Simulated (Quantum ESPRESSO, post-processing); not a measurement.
# 1T-ZrSe2, 1 layer: a series in the share of short-range exact exchange, part 2 of 2

Aim: how the results for 1T-ZrSe2, 1 layer change with the share of short-range exact exchange.

Quantum ESPRESSO 7.5; plane-wave DFT, PBE, SG15 norm-conserving pseudopotentials.

So far. Step 2 (Variable-cell relaxation of the reference):  The last row is no step: it is a fresh SCF in the final cell with a new plane-wave basis, -0 meV from the row before.

## Step 3: Self-consistent run, 0

The self-consistent run of this member.

Level of this step: plane-wave DFT, PBE, SG15 norm-conserving pseudopotentials (Quantum ESPRESSO 7.5).

m0.scf.in reads:

```
&control
  prefix = 'm0.scf'
  outdir = './out'
  pseudo_dir = './pseudo'
  calculation = 'scf'
  tprnfor = .true.
/
&system
  ibrav = 0
  nat = 3
  ntyp = 2
  ecutwfc = 60
  ecutrho = 240
  occupations = 'fixed'
  nbnd = 15
/
&electrons
  conv_thr = 1e-08
  mixing_beta = 0.6
  electron_maxstep = 120
/
ATOMIC_SPECIES
  Se  78.9710  Se_ONCV_PBE-1.2.upf
  Zr  91.2240  Zr_ONCV_PBE-1.2.upf
CELL_PARAMETERS angstrom
  3.79782390900000 0.00000000000000 0.00000000000000
  -1.89891195500000 3.28901198500000 0.00000000000000
  0.00000000000000 0.00000000000000 18.46334616600000
ATOMIC_POSITIONS crystal
  Se  0.666666666700 0.333333333300 0.414267133900
  Zr  0.000000000000 0.000000000000 0.500000000000
  Se  0.333333333300 0.666666666700 0.585732866100
K_POINTS automatic
  9 9 1 0 0 0
```

Command:

```console
$ OMP_NUM_THREADS=1 mpirun -n 4 pw.x -nk 4 -in m0.scf.in > m0.scf.out
```

The program printed:

```text
[banner, memory and clock lines left out]
Program PWSCF v.7.5 starts
[citation notice left out]

[...]
Message from routine setup:
[...]
bravais-lattice index     =            0
     lattice parameter (alat)  =       7.1768  a.u.
     unit-cell volume          =    1556.3501 (a.u.)^3
     number of atoms/cell      =            3
     number of atomic types    =            2
     number of electrons       =        24.00
     number of Kohn-Sham states=           15
     kinetic-energy cutoff     =      60.0000  Ry
     charge density cutoff     =     240.0000  Ry
     scf convergence threshold =      1.0E-08
     mixing beta               =       0.6000
     number of iterations used =            8  plain     mixing
     Exchange-correlation= PBE
                           (   1   4   3   4   0   0   0)

[...]
PseudoPot. # 1 for Se read from file:
     ./pseudo/Se_ONCV_PBE-1.2.upf
     Pseudo is Norm-conserving, Zval =  6.0
     Generated using ONCVPSP code by D. R. Hamann
     Using radial grid of  602 points,  6 beta functions with:
                l(1) =   0
                l(2) =   0
                l(3) =   1
                l(4) =   1
                l(5) =   2
                l(6) =   2

     PseudoPot. # 2 for Zr read from file:
     ./pseudo/Zr_ONCV_PBE-1.2.upf
     Pseudo is Norm-conserving, Zval = 12.0
     Generated using ONCVPSP code by D. R. Hamann
     Using radial grid of  602 points,  6 beta functions with:
                l(1) =   0
                l(2) =   0
                l(3) =   1
                l(4) =   1
                l(5) =   2
                l(6) =   2

     atomic species   valence    mass     pseudopotential
     Se                6.00    78.97100     Se( 1.00)
     Zr               12.00    91.22400     Zr( 1.00)

     12 Sym. Ops., with inversion, found

[...]
number of k points=    12
[...]
Dense  grid:    97703 G-vectors     FFT dimensions: (  36,  36, 180)

     Initial potential from superposition of free atoms

     starting charge      23.8114, renormalised to      24.0000

     negative rho (up, down):  2.732E-04 0.000E+00
     Starting wfcs are random

     per-process dynamical memory:    70.3 Mb

     Self-consistent Calculation

     iteration #  1     ecut=    60.00 Ry     beta= 0.60
     Davidson diagonalization with overlap
     ethr =  1.00E-02,  avg # of iterations = 12.6

     total energy              =    -132.83491160 Ry
     estimated scf accuracy    <       0.26061996 Ry

     iteration #  2     ecut=    60.00 Ry     beta= 0.60
[...]
total energy              =    -132.79846750 Ry
     estimated scf accuracy    <       1.14610995 Ry

     iteration #  3     ecut=    60.00 Ry     beta= 0.60
[...]
total energy              =    -132.99131152 Ry
     estimated scf accuracy    <       0.01347998 Ry

     iteration #  4     ecut=    60.00 Ry     beta= 0.60
[...]
negative rho (up, down):  3.856E-06 0.000E+00

[...]
total energy              =    -132.99283408 Ry
     estimated scf accuracy    <       0.00349969 Ry

     iteration #  5     ecut=    60.00 Ry     beta= 0.60
[...]
total energy              =    -132.99326863 Ry
     estimated scf accuracy    <       0.00009037 Ry

     iteration #  6     ecut=    60.00 Ry     beta= 0.60
[...]
total energy              =    -132.99331563 Ry
     estimated scf accuracy    <       0.00000508 Ry

     iteration #  7     ecut=    60.00 Ry     beta= 0.60
[...]
negative rho (up, down):  6.326E-08 0.000E+00

[...]
total energy              =    -132.99331682 Ry
     estimated scf accuracy    <       0.00000058 Ry

     iteration #  8     ecut=    60.00 Ry     beta= 0.60
[...]
negative rho (up, down):  5.589E-08 0.000E+00

[...]
total energy              =    -132.99331689 Ry
     estimated scf accuracy    <       0.00000025 Ry

     iteration #  9     ecut=    60.00 Ry     beta= 0.60
[...]
End of self-consistent calculation

          k = 0.0000 0.0000 0.0000 ( 12213 PWs)   bands (ev):

   -50.8043 -28.8346 -28.7304 -28.7304 -14.2313 -13.3619  -5.3337  -3.8021
    -3.8021  -2.4321  -1.3157  -1.3157  -0.2013  -0.2013   0.3808

          k = 0.0000 0.1283 0.0000 ( 12205 PWs)   bands (ev):

   -50.8030 -28.8298 -28.7513 -28.7349 -14.1264 -13.3576  -5.1835  -4.1179
    -3.7446  -2.2171  -2.1518  -1.7068  -0.1439   0.2288   0.6470

[...]
highest occupied, lowest unoccupied level (ev):    -1.3157   -0.8094

!    total energy              =    -132.99331691 Ry
     estimated scf accuracy    <          7.7E-09 Ry

     The total energy is the sum of the following terms:
     one-electron contribution =    -581.42696174 Ry
     hartree contribution      =     290.06515291 Ry
     xc contribution           =     -20.06489216 Ry
     ewald contribution        =     178.43338408 Ry

     convergence has been achieved in   9 iterations

     Forces acting on atoms (cartesian axes, Ry/au):

     atom    1 type  1   force =     0.00000000    0.00000000   -0.00052671
     atom    2 type  2   force =     0.00000000    0.00000000    0.00000000
     atom    3 type  1   force =     0.00000000   -0.00000000    0.00052671

     Total force =     0.000745     Total SCF correction =     0.000134
     SCF correction compared to forces is large: reduce conv_thr to get better values

[...]
```

The job ended after 13 s (4 MPI ranks of Arm Neoverse V1, shared host; peak memory 0.47 GiB; 51 s of CPU time).

Read from the output:

- free energy: -1809.4663 eV
- valence top, on the run's zero: -1.316 eV
- conduction bottom, on the run's zero: -0.8094 eV
- gap by band count: 0.5063 eV

## Step 4: Potential by pp.x, 0

plot_num = 11 writes the bare and Hartree potential, from which vacuum levels or, in a crystal, the mean potential are read.

m0.pot.in reads:

```
&inputpp
  prefix = 'm0.scf'
  outdir = './out'
  filplot = 'm0.pot.dat'
  plot_num = 11
/
```

Command:

```console
$ OMP_NUM_THREADS=1 mpirun -n 4 pp.x -in m0.pot.in > m0.pot.out
```

The program printed:

```text
[banner, memory and clock lines left out]
Program POST-PROC v.7.5 starts

          URL

     ./out/m0.scf.save/

     IMPORTANT: XC functional enforced from input :
     Exchange-correlation= PBE
                           (   1   4   3   4   0   0   0)
     Any further DFT definition will be discarded
     Please, verify this is what you really want

     Calling punch_plot, plot_num =  11
     Writing data to file  m0.pot.dat
     Message from routine chdens:
     namelist plot not found or invalid, exiting
```

Run time: 0.76 s. Hardware: 4 MPI ranks; peak memory 0.09 GiB.

This step gave:

```
potential in the middle of the vacuum, over the valence top : 5.603 eV
```

Electrostatic potential energy of an electron; zero at the highest filled level of the SCF mesh. The potential energy, planar mean by z:

```csv
z (Å),"potential energy, planar mean (eV)"
0,5.60
1,5.60
2,5.60
3,5.60
4,5.60
5,5.59
6,5.31
7,-0.235
8,-8.82
9,-16.2
10,-5.19
11,-10.4
12,4.43
13,5.55
14,5.60
15,5.60
16,5.60
17,5.60
18,5.60
```

## Step 5: Ground state, 0.1

Level of this step: plane-wave DFT, screened hybrid with 0.1 exact exchange, SG15 norm-conserving pseudopotentials (Quantum ESPRESSO 7.5). input_dft overrides the functional of the files.

m1.scf.in, as its differences from the input of step 3:

```diff
@@ -1,3 +1,3 @@
 &control
-  prefix = 'm0.scf'
+  prefix = 'm1.scf'
   outdir = './out'
@@ -15,2 +15,8 @@
   nbnd = 15
+  input_dft = 'hse'
+  exx_fraction = 0.1
+  nqx1 = 3
+  nqx2 = 3
+  nqx3 = 1
+  ecutfock = 60
 /
```

Command:

```console
$ OMP_NUM_THREADS=1 mpirun -n 4 pw.x -nk 4 -in m1.scf.in > m1.scf.out
```

The program printed:

```text
[banner, memory and clock lines left out]
Program PWSCF v.7.5 starts
[...]
Message from routine setup:
[...]
number of electrons       =        24.00
     number of Kohn-Sham states=           15
     kinetic-energy cutoff     =      60.0000  Ry
     charge density cutoff     =     240.0000  Ry
[...]
number of k points=    12
[...]
Dense  grid:    97703 G-vectors     FFT dimensions: (  36,  36, 180)
[...]
negative rho (up, down):  2.732E-04 0.000E+00
     Starting wfcs are random
[...]
estimated scf accuracy    <       0.26061996 Ry
[...]
estimated scf accuracy    <       1.14610995 Ry
[...]
estimated scf accuracy    <       0.01347998 Ry
[...]
negative rho (up, down):  3.856E-06 0.000E+00
[...]
estimated scf accuracy    <       0.00349969 Ry
[...]
estimated scf accuracy    <       0.00009037 Ry
[...]
estimated scf accuracy    <       0.00000508 Ry
[...]
negative rho (up, down):  6.326E-08 0.000E+00
[...]
estimated scf accuracy    <       0.00000058 Ry
[...]
negative rho (up, down):  5.589E-08 0.000E+00
[...]
estimated scf accuracy    <       0.00000025 Ry
[...]
highest occupied, lowest unoccupied level (ev):    -1.3157   -0.8094
!    total energy              =    -132.99331691 Ry
     estimated scf accuracy    <          7.7E-09 Ry
     convergence has been achieved in   9 iterations
[...]
estimated scf accuracy    <       0.00312279 Ry
[...]
estimated scf accuracy    <       0.00853409 Ry
[...]
estimated scf accuracy    <       0.00003869 Ry
[...]
estimated scf accuracy    <       0.00002237 Ry
[...]
estimated scf accuracy    <       0.00000004 Ry
[...]
estimated scf accuracy    <       0.00000010 Ry
[...]
estimated scf accuracy    <       0.00000002 Ry
[...]
highest occupied, lowest unoccupied level (ev):    -1.5248   -0.7318
!    total energy              =    -132.98570501 Ry
     estimated scf accuracy    <          9.0E-10 Ry
     convergence has been achieved in   8 iterations
[...]
estimated scf accuracy    <       0.00000612 Ry
[...]
estimated scf accuracy    <       0.00001344 Ry
[...]
estimated scf accuracy    <       0.00000010 Ry
[...]
estimated scf accuracy    <       0.00000004 Ry
[...]
highest occupied, lowest unoccupied level (ev):    -1.5282   -0.7302
!    total energy              =    -132.98576614 Ry
     estimated scf accuracy    <          1.2E-10 Ry
     convergence has been achieved in   5 iterations
[...]
estimated scf accuracy    <       0.00000002 Ry
[...]
estimated scf accuracy    <       0.00000003 Ry
[...]
highest occupied, lowest unoccupied level (ev):    -1.5283   -0.7300
!    total energy              =    -132.98576647 Ry
     estimated scf accuracy    <          3.7E-10 Ry
     convergence has been achieved in   3 iterations
[...]
!!   total energy              =    -132.98576647 Ry
[...]
Total force =     0.003858     Total SCF correction =     0.000032
[...]
```

Wall time 58 s (4 MPI ranks); peak memory 3 GiB; 3.9 min of CPU time.

This step gave:

```
free energy                          : -1809.3635 eV
valence top, on the run's zero       : -1.528 eV
conduction bottom, on the run's zero : -0.7300 eV
gap by band count                    : 0.7982 eV
```

## Step 6: Self-consistent run, 0.3

Level of this step: plane-wave DFT, screened hybrid with 0.3 exact exchange, SG15 norm-conserving pseudopotentials (Quantum ESPRESSO 7.5). input_dft overrides the functional of the files.

m5.scf.in, as its differences from the input of step 5:

```diff
@@ -1,3 +1,3 @@
 &control
-  prefix = 'm1.scf'
+  prefix = 'm5.scf'
   outdir = './out'
@@ -16,3 +16,3 @@
   input_dft = 'hse'
-  exx_fraction = 0.1
+  exx_fraction = 0.3
   nqx1 = 3
```

Command:

```console
$ OMP_NUM_THREADS=1 mpirun -n 4 pw.x -nk 4 -in m5.scf.in > m5.scf.out
```

The program printed:

```text
[banner, memory and clock lines left out]
Program PWSCF v.7.5 starts
[...]
Message from routine setup:
[...]
number of electrons       =        24.00
     number of Kohn-Sham states=           15
     kinetic-energy cutoff     =      60.0000  Ry
     charge density cutoff     =     240.0000  Ry
[...]
number of k points=    12
[...]
Dense  grid:    97703 G-vectors     FFT dimensions: (  36,  36, 180)
[...]
negative rho (up, down):  2.732E-04 0.000E+00
     Starting wfcs are random
[...]
estimated scf accuracy    <       0.26061996 Ry
[...]
estimated scf accuracy    <       1.14610995 Ry
[...]
estimated scf accuracy    <       0.01347998 Ry
[...]
negative rho (up, down):  3.856E-06 0.000E+00
[...]
estimated scf accuracy    <       0.00349969 Ry
[...]
estimated scf accuracy    <       0.00009037 Ry
[...]
estimated scf accuracy    <       0.00000508 Ry
[...]
negative rho (up, down):  6.326E-08 0.000E+00
[...]
estimated scf accuracy    <       0.00000058 Ry
[...]
negative rho (up, down):  5.589E-08 0.000E+00
[...]
estimated scf accuracy    <       0.00000025 Ry
[...]
highest occupied, lowest unoccupied level (ev):    -1.3157   -0.8094
!    total energy              =    -132.99331691 Ry
     estimated scf accuracy    <          7.7E-09 Ry
     convergence has been achieved in   9 iterations
[...]
estimated scf accuracy    <       0.01572389 Ry
[...]
estimated scf accuracy    <       0.02444131 Ry
[...]
estimated scf accuracy    <       0.00009339 Ry
[...]
estimated scf accuracy    <       0.00007022 Ry
[...]
estimated scf accuracy    <       0.00000008 Ry
[...]
estimated scf accuracy    <       0.00000016 Ry
[...]
estimated scf accuracy    <       0.00000001 Ry
[...]
highest occupied, lowest unoccupied level (ev):    -1.9464   -0.5592
!    total energy              =    -132.97555469 Ry
     estimated scf accuracy    <          2.2E-10 Ry
     convergence has been achieved in   8 iterations
[...]
estimated scf accuracy    <       0.00019266 Ry
[...]
estimated scf accuracy    <       0.00022909 Ry
[...]
estimated scf accuracy    <       0.00000270 Ry
[...]
estimated scf accuracy    <       0.00000074 Ry
[...]
highest occupied, lowest unoccupied level (ev):    -1.9737   -0.5464
!    total energy              =    -132.97690274 Ry
     estimated scf accuracy    <          1.2E-09 Ry
     convergence has been achieved in   5 iterations
[...]
estimated scf accuracy    <       0.00000495 Ry
[...]
estimated scf accuracy    <       0.00000499 Ry
[...]
estimated scf accuracy    <       0.00000011 Ry
[...]
estimated scf accuracy    <       0.00000002 Ry
[...]
highest occupied, lowest unoccupied level (ev):    -1.9768   -0.5444
!    total energy              =    -132.97694729 Ry
     estimated scf accuracy    <          6.0E-11 Ry
     convergence has been achieved in   5 iterations
[...]
estimated scf accuracy    <       0.00000018 Ry
[...]
estimated scf accuracy    <       0.00000017 Ry
[...]
highest occupied, lowest unoccupied level (ev):    -1.9772   -0.5440
!    total energy              =    -132.97694920 Ry
     estimated scf accuracy    <          4.9E-09 Ry
     convergence has been achieved in   3 iterations
[...]
estimated scf accuracy    <       0.00000001 Ry
[...]
highest occupied, lowest unoccupied level (ev):    -1.9774   -0.5441
!    total energy              =    -132.97694931 Ry
     estimated scf accuracy    <          5.0E-09 Ry
     convergence has been achieved in   2 iterations
[...]
!!   total energy              =    -132.97694931 Ry
[...]
Total force =     0.012536     Total SCF correction =     0.000189
[...]
```

Elapsed: 79 s, on 4 MPI ranks; peak memory 3 GiB.

This step gave:

- free energy: -1809.2436 eV
- valence top, on the run's zero: -1.977 eV
- conduction bottom, on the run's zero: -0.5441 eV
- gap by band count: 1.433 eV

## Step 7: Self-consistent run, 0.4

Level of this step: plane-wave DFT, screened hybrid with 0.4 exact exchange, SG15 norm-conserving pseudopotentials (Quantum ESPRESSO 7.5). input_dft overrides the functional of the files.

m6.scf.in, as its differences from the input of step 6:

```diff
@@ -1,3 +1,3 @@
 &control
-  prefix = 'm5.scf'
+  prefix = 'm6.scf'
   outdir = './out'
@@ -16,3 +16,3 @@
   input_dft = 'hse'
-  exx_fraction = 0.3
+  exx_fraction = 0.4
   nqx1 = 3
```

Command:

```console
$ OMP_NUM_THREADS=1 mpirun -n 4 pw.x -nk 4 -in m6.scf.in > m6.scf.out
```

The program printed:

```text
[banner, memory and clock lines left out]
Program PWSCF v.7.5 starts
[...]
Message from routine setup:
[...]
number of electrons       =        24.00
     number of Kohn-Sham states=           15
     kinetic-energy cutoff     =      60.0000  Ry
     charge density cutoff     =     240.0000  Ry
[...]
number of k points=    12
[...]
Dense  grid:    97703 G-vectors     FFT dimensions: (  36,  36, 180)
[...]
negative rho (up, down):  2.732E-04 0.000E+00
     Starting wfcs are random
[...]
estimated scf accuracy    <       0.26061996 Ry
[...]
estimated scf accuracy    <       1.14610995 Ry
[...]
estimated scf accuracy    <       0.01347998 Ry
[...]
negative rho (up, down):  3.856E-06 0.000E+00
[...]
estimated scf accuracy    <       0.00349969 Ry
[...]
estimated scf accuracy    <       0.00009037 Ry
[...]
estimated scf accuracy    <       0.00000508 Ry
[...]
negative rho (up, down):  6.326E-08 0.000E+00
[...]
estimated scf accuracy    <       0.00000058 Ry
[...]
negative rho (up, down):  5.589E-08 0.000E+00
[...]
estimated scf accuracy    <       0.00000025 Ry
[...]
highest occupied, lowest unoccupied level (ev):    -1.3157   -0.8094
!    total energy              =    -132.99331691 Ry
     estimated scf accuracy    <          7.7E-09 Ry
     convergence has been achieved in   9 iterations
[...]
estimated scf accuracy    <       0.02199334 Ry
[...]
estimated scf accuracy    <       0.02683418 Ry
[...]
estimated scf accuracy    <       0.00010331 Ry
[...]
estimated scf accuracy    <       0.00006192 Ry
[...]
estimated scf accuracy    <       0.00000016 Ry
[...]
estimated scf accuracy    <       0.00000012 Ry
[...]
highest occupied, lowest unoccupied level (ev):    -2.1580   -0.4658
!    total energy              =    -132.97246834 Ry
     estimated scf accuracy    <          2.6E-09 Ry
     convergence has been achieved in   7 iterations
[...]
estimated scf accuracy    <       0.00041481 Ry
[...]
estimated scf accuracy    <       0.00037361 Ry
[...]
estimated scf accuracy    <       0.00000568 Ry
[...]
estimated scf accuracy    <       0.00000097 Ry
[...]
highest occupied, lowest unoccupied level (ev):    -2.2045   -0.4435
!    total energy              =    -132.97536444 Ry
     estimated scf accuracy    <          2.2E-09 Ry
     convergence has been achieved in   5 iterations
[...]
estimated scf accuracy    <       0.00001683 Ry
[...]
estimated scf accuracy    <       0.00001240 Ry
[...]
estimated scf accuracy    <       0.00000038 Ry
[...]
estimated scf accuracy    <       0.00000002 Ry
[...]
highest occupied, lowest unoccupied level (ev):    -2.2112   -0.4395
!    total energy              =    -132.97550964 Ry
     estimated scf accuracy    <          1.0E-09 Ry
     convergence has been achieved in   5 iterations
[...]
estimated scf accuracy    <       0.00000093 Ry
[...]
estimated scf accuracy    <       0.00000063 Ry
[...]
estimated scf accuracy    <       0.00000003 Ry
[...]
highest occupied, lowest unoccupied level (ev):    -2.2125   -0.4393
!    total energy              =    -132.97551904 Ry
     estimated scf accuracy    <          1.4E-09 Ry
     convergence has been achieved in   4 iterations
[...]
estimated scf accuracy    <       0.00000006 Ry
[...]
estimated scf accuracy    <       0.00000004 Ry
[...]
highest occupied, lowest unoccupied level (ev):    -2.2127   -0.4393
!    total energy              =    -132.97551978 Ry
     estimated scf accuracy    <          1.9E-09 Ry
     convergence has been achieved in   3 iterations
[...]
highest occupied, lowest unoccupied level (ev):    -2.2132   -0.4397
!    total energy              =    -132.97551985 Ry
     estimated scf accuracy    <          4.9E-09 Ry
     convergence has been achieved in   1 iterations
[...]
!!   total energy              =    -132.97551986 Ry
[...]
Total force =     0.016597     Total SCF correction =     0.000151
[...]
```

Elapsed: 86 s, on 4 MPI ranks; peak memory 3 GiB; 5.7 min of CPU time.

Numbers from this step:

* free energy: -1809.2241 eV
* valence top, on the run's zero: -2.213 eV
* conduction bottom, on the run's zero: -0.4397 eV
* gap by band count: 1.773 eV

## Step 8: The series side by side

The series in one table:

```csv
"the share of short-range exact exchange (0.25 is HSE06, 0 is PBE)",gap on the mesh (eV),vacuum level over the valence top (eV)
0,0.5063,5.603
0.1,0.7982,5.831
0.15,0.9508,5.947
0.2,1.108,6.066
0.25,1.269,6.187
0.3,1.433,6.309
0.4,1.774,6.559
```

## Step 9: A check by hand

A line through all members has gap = 0.486 + 3.170 α eV and misses single members by up to 0.020 eV; a gap of 1.01 eV, 0.5 above the first member's, would need α = (1.01 − 0.486)/3.170 = 0.17.

## Step 10: Outcome

| Property | Result |
| --- | --- |
| gap at a share of 0.25 (HSE06) | 1.27 eV |
| gap on the mesh, at 0 and at 0.4 | 0.51, 1.77 eV |
| vacuum level over the valence top, at 0 and at 0.4 | 5.60, 6.56 eV |

**Reading.** The series holds 7 members; gap at a share of 0.25 (HSE06): 1.27 eV. From 0 to 0.4 the gap on the mesh rises from 0.51 to 1.77 eV. From 0 to 0.4 the vacuum level over the valence top rises from 5.60 to 6.56 eV. The valence top sinks by 2.39 eV and the gap opens by 3.17 eV per unit share, so the valence top carries 75 % of the opening. Gaps are those of the mesh; no spin-orbit coupling; the q mesh was not tested; the geometry stays that of PBE.

[Logs are printed without paths, hosts, clocks, repeated set-up lines and the standing remarks that a program may print on its own settings, such as how far it seeks lower states.]

[Hosts, paths, dates, database ids (printed as entryN), source tags and the programs' standing remarks are cut or masked in the printed files.]

[Maps of the electrostatic potential energy from the unnamed code leave out the sawtooth potential of an applied field or a dipole correction, so their vacuum need not be flat; planar profiles and work functions include it.]
